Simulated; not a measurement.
# Racah parameters and Slater integrals of the screened Au d shell in cubic NaAuCl₃

## Problem

Many-body programs often take the interaction within a d shell as three Slater integrals, although a crystal gives the shell only cubic symmetry. Whether three numbers are enough can be tested when more matrix elements are known than are needed to fix them.

The test case is a hypothetical compound, NaAuCl₃ in the ideal cubic perovskite structure, with Au at the centre of a Cl octahedron and the axes along the Au–Cl bonds. The matrix elements come from the constrained random-phase approximation (cRPA), in a non-magnetic calculation with Au d and Cl p orbitals in the model. Screening by transitions within this model is left out, so the values belong to this choice of orbitals and energy window.

| quantity | symbol | value | unit | origin |
| --- | --- | --- | --- | --- |
| exchange element between x²−y² and xy | $J_{x^2-y^2,xy}$ | 0.349 | eV | computed [1] |
| exchange element between z² and xy | $J_{z^2,xy}$ | 0.554 | eV | computed [1] |
| direct element within one t₂g orbital | $U_{xy,xy}$ | 5.449 | eV | computed [1] |
| bare direct element within a t₂g orbital, a measure of its compactness | $V_{xy,xy}$ | 16.47 | eV | computed [1] |
| the same within an e_g orbital | $V_{z^2,z^2}$ | 16.24 | eV | computed [1] |

[1] Computed: unnamed code, constrained RPA on LDA, plane waves, PAW.

(a) Show why a spherical shell needs only three parameters, and express its matrix elements by Racah's $A$, $B$ and $C$.

(b) Find $A$, $B$, $C$, the Slater integrals and the Slater-averaged Hund coupling from two exchange elements and one direct element.

(c) Predict the exchange and direct elements between two t₂g orbitals, the exchange between the e_g orbitals, and the direct element within an e_g orbital.

(d) Decide from the full calculation whether the shell obeys the spherical relations, and whether it resembles that of a free atom.

## Solution

### Three radial integrals

For real orbitals $\phi_m$ and an interaction $W$, the direct and exchange elements are

$$U_{m,m'}=\iint \phi_m^2(\mathbf r_1)\,W\,\phi_{m'}^2(\mathbf r_2)\,d^3r_1\,d^3r_2,$$

$$J_{m,m'}=\iint \phi_m\phi_{m'}(\mathbf r_1)\,W\,\phi_m\phi_{m'}(\mathbf r_2)\,d^3r_1\,d^3r_2 .$$

The first approximation gives all five orbitals one radial function $R(r)$ and pure d angular parts. The second lets $W$ depend only on $r_1$, $r_2$ and the angle $\gamma$ between the two position vectors:

$$W=\sum_k w_k(r_1,r_2)\,P_k(\cos\gamma).$$

For the bare interaction, $w_k\propto r_<^k/r_>^{k+1}$. A product of two d functions contains only $k=0,2,4$, which leaves

$$F^k=\iint R^2(r_1)R^2(r_2)\,w_k(r_1,r_2)\,r_1^2r_2^2\,dr_1\,dr_2 .$$

Racah's combinations are

$$A=F^0-\frac{F^4}{9},\qquad B=\frac{F^2}{49}-\frac{5F^4}{441},\qquad C=\frac{35F^4}{441}.$$

The product of $x^2-y^2$ and $xy$ varies as $\sin^4\theta\,\sin4\varphi$, a pure $k=4$ harmonic, so their exchange contains $F^4$ alone. The angular integrals give

$$J_{x^2-y^2,xy}=C,\qquad J_{z^2,xz}=B+C,$$

$$J_{xy,xz}=J_{x^2-y^2,xz}=3B+C,\qquad J_{z^2,xy}=J_{z^2,x^2-y^2}=4B+C,$$

$$U_{m,m}=A+4B+3C,\qquad U_{m,m'}=U_{m,m}-2J_{m,m'} .$$

### Parameters from three elements

The first exchange element is Racah's $C$:

$$C=J_{x^2-y^2,xy}=0.349\ \text{eV}.$$

The second then gives $B$, and the direct element gives $A$:

$$B=\frac{J_{z^2,xy}-J_{x^2-y^2,xy}}{4}=\frac{0.554-0.349}{4}\ \text{eV}=0.0513\ \text{eV},$$

$$A=U_{xy,xy}-4B-3C=(5.449-4\times0.0513-3\times0.349)\ \text{eV}=4.197\ \text{eV}.$$

Inverting Racah's definitions yields

$$F^4=\frac{441\,C}{35}=\frac{441\times0.349}{35}\ \text{eV}=4.40\ \text{eV},$$

$$F^2=49B+7C=(49\times0.0513+7\times0.349)\ \text{eV}=4.96\ \text{eV},$$

$$F^0=A+\frac{F^4}{9}=\left(4.197+\frac{4.40}{9}\right)\text{eV}=4.69\ \text{eV},$$

$$\frac{F^4}{F^2}=\frac{4.40}{4.96}=0.887 .$$

The Slater-averaged Hund coupling is

$$J_S=\frac{F^2+F^4}{14}=\frac{4.96+4.40}{14}\ \text{eV}=0.669\ \text{eV}.$$

It equals $\tfrac72B+\tfrac75C$, which is $7/5$ of the mean exchange over the ten orbital pairs. It must not be confused with Kanamori's $J$ for the t₂g shell, which is $3B+C$.

### Predictions for the other elements

Between two t₂g orbitals,

$$J_{xy,xz}=3B+C=(3\times0.0513+0.349)\ \text{eV}=0.503\ \text{eV},$$

$$U'_{xy,xz}=U_{xy,xy}-2J_{xy,xz}=(5.449-2\times0.503)\ \text{eV}=4.443\ \text{eV}.$$

For the e_g orbitals,

$$J_{z^2,x^2-y^2}=4B+C=(4\times0.0513+0.349)\ \text{eV}=0.554\ \text{eV},$$

$$U_{z^2,z^2}=A+4B+3C=(4.197+4\times0.0513+3\times0.349)\ \text{eV}=5.449\ \text{eV}.$$

The last line returns the t₂g input, because $A$ was obtained from the same expression. Its physical content is that a spherical shell has equal direct elements within all five orbitals. Likewise, the e_g exchange is predicted to equal the input $J_{z^2,xy}$.

These four elements are real tests. The remaining exchange elements, between an e_g and a t₂g orbital, are not: cubic symmetry alone ties all four kinds to two numbers, which $B$ and $C$ can always fit.

### Where the spherical form holds

| quantity | estimate | reference | unit | estimate less reference |
| --- | --- | --- | --- | --- |
| exchange between t₂g orbitals | 0.503 | 0.506 (a) | eV | −0.0030 (−0.6 %) |
| exchange between e_g orbitals | 0.554 | 0.556 (a) | eV | −0.0020 (−0.4 %) |
| direct element between t₂g orbitals | 4.443 | 4.426 (a) | eV | +0.017 (+0.4 %) |
| direct element within an e_g orbital | 5.449 | 5.332 (a) | eV | +0.12 (+2.2 %) |

(a) Full calculation, as in [1].

The references come from the same cRPA calculation as the inputs. The comparison therefore tests the spherical relations, not the accuracy of cRPA.

The exchange elements obey the relations to better than one percent. Their misses are only 2 to 3 meV, too small to support a separate explanation. The two reference values also give $B$ independently, as $0.556-0.506=0.050$ eV, close to the value found above.

For the direct element between t₂g orbitals, part of the small miss is inherited from the predicted exchange. Within the full calculation, $U-U'-2J=5.449-4.426-2\times0.506$ eV, which is only about 0.01 eV. The relation itself therefore holds closely.

The clearest departure is the direct element within an e_g orbital, which the spherical form puts too high by 0.12 eV. The bare elements show that the orbitals already differ: t₂g exceeds e_g by $16.47-16.24=0.23$ eV. The bare interaction has no preferred direction, so this difference must come from the orbitals. The e_g orbitals point at the Cl ions and mix more with them, which plausibly makes them more spread. This has the right sign. Screening reduces the difference to about half its bare size. Direction-dependent screening in the crystal may also contribute, but these numbers do not isolate its share.

### A nearly spherical shell with non-atomic radial integrals

The shell is spherical to within about two percent in the elements tested, but it is not that of a free atom. The ratio $F^4/F^2$ is well above the rough 0.6 to 0.7 usual for atomic d shells. The spherical relations do not fix this ratio.

In terms of the inputs, $F^4=\tfrac{441}{35}J_{x^2-y^2,xy}$ and $F^2=\tfrac14(49J_{z^2,xy}-21J_{x^2-y^2,xy})$. A one-percent change in the ratio of the two exchange elements thus moves $F^4/F^2$ by about 1.4 percent, so departures as small as those seen in the exchange tests cannot explain the high value. The full calculation shows that screening is the cause: the bare elements give a ratio within the atomic range, and screening lowers $F^2$ by about a third but $F^4$ by only a little over a tenth. A program that keeps $J_S$ but imposes an atomic ratio would make $B$ too large and $C$ too small.

The three-parameter form should become poorer in a model with d orbitals alone, whose e_g functions carry larger tails on the anions. It may also suffer if the octahedron distorts, which is a real concern here: formal charges give Au a d⁹ configuration, prone to Jahn–Teller distortion.

### The next calculation

The next step is to average over the complete cRPA interaction matrix instead of using three selected elements. The mean of all 25 direct elements gives $F^0$, since a filled d shell is spherical. In the full calculation this lowers $F^0$ by roughly 0.06 eV, in line with the two direct elements tested, which both lie below their predictions. $J_S$ would rise very slightly: the e_g–t₂g exchange is already fixed by the inputs, and the other exchange elements lie just above their predictions. To keep the difference between e_g and t₂g orbitals, a many-body calculation should use the full cubic matrix, which lowers the repulsion within an e_g orbital relative to the spherical form.

Wall times in the study that this comes from, which may hold more runs than are used here (LDA, NaAuCl3, 5 atoms, cutoff 420 eV), all on 4 threads of Arm Neoverse V2, shared host:

| run | k-mesh | screening k-mesh | wall time |
| --- | --- | --- | --- |
| cell relaxation | 4×4×4 | – | 4 s |
| SCF and constrained RPA | 6×6×6 | 4×4×4 | 6.6 min |
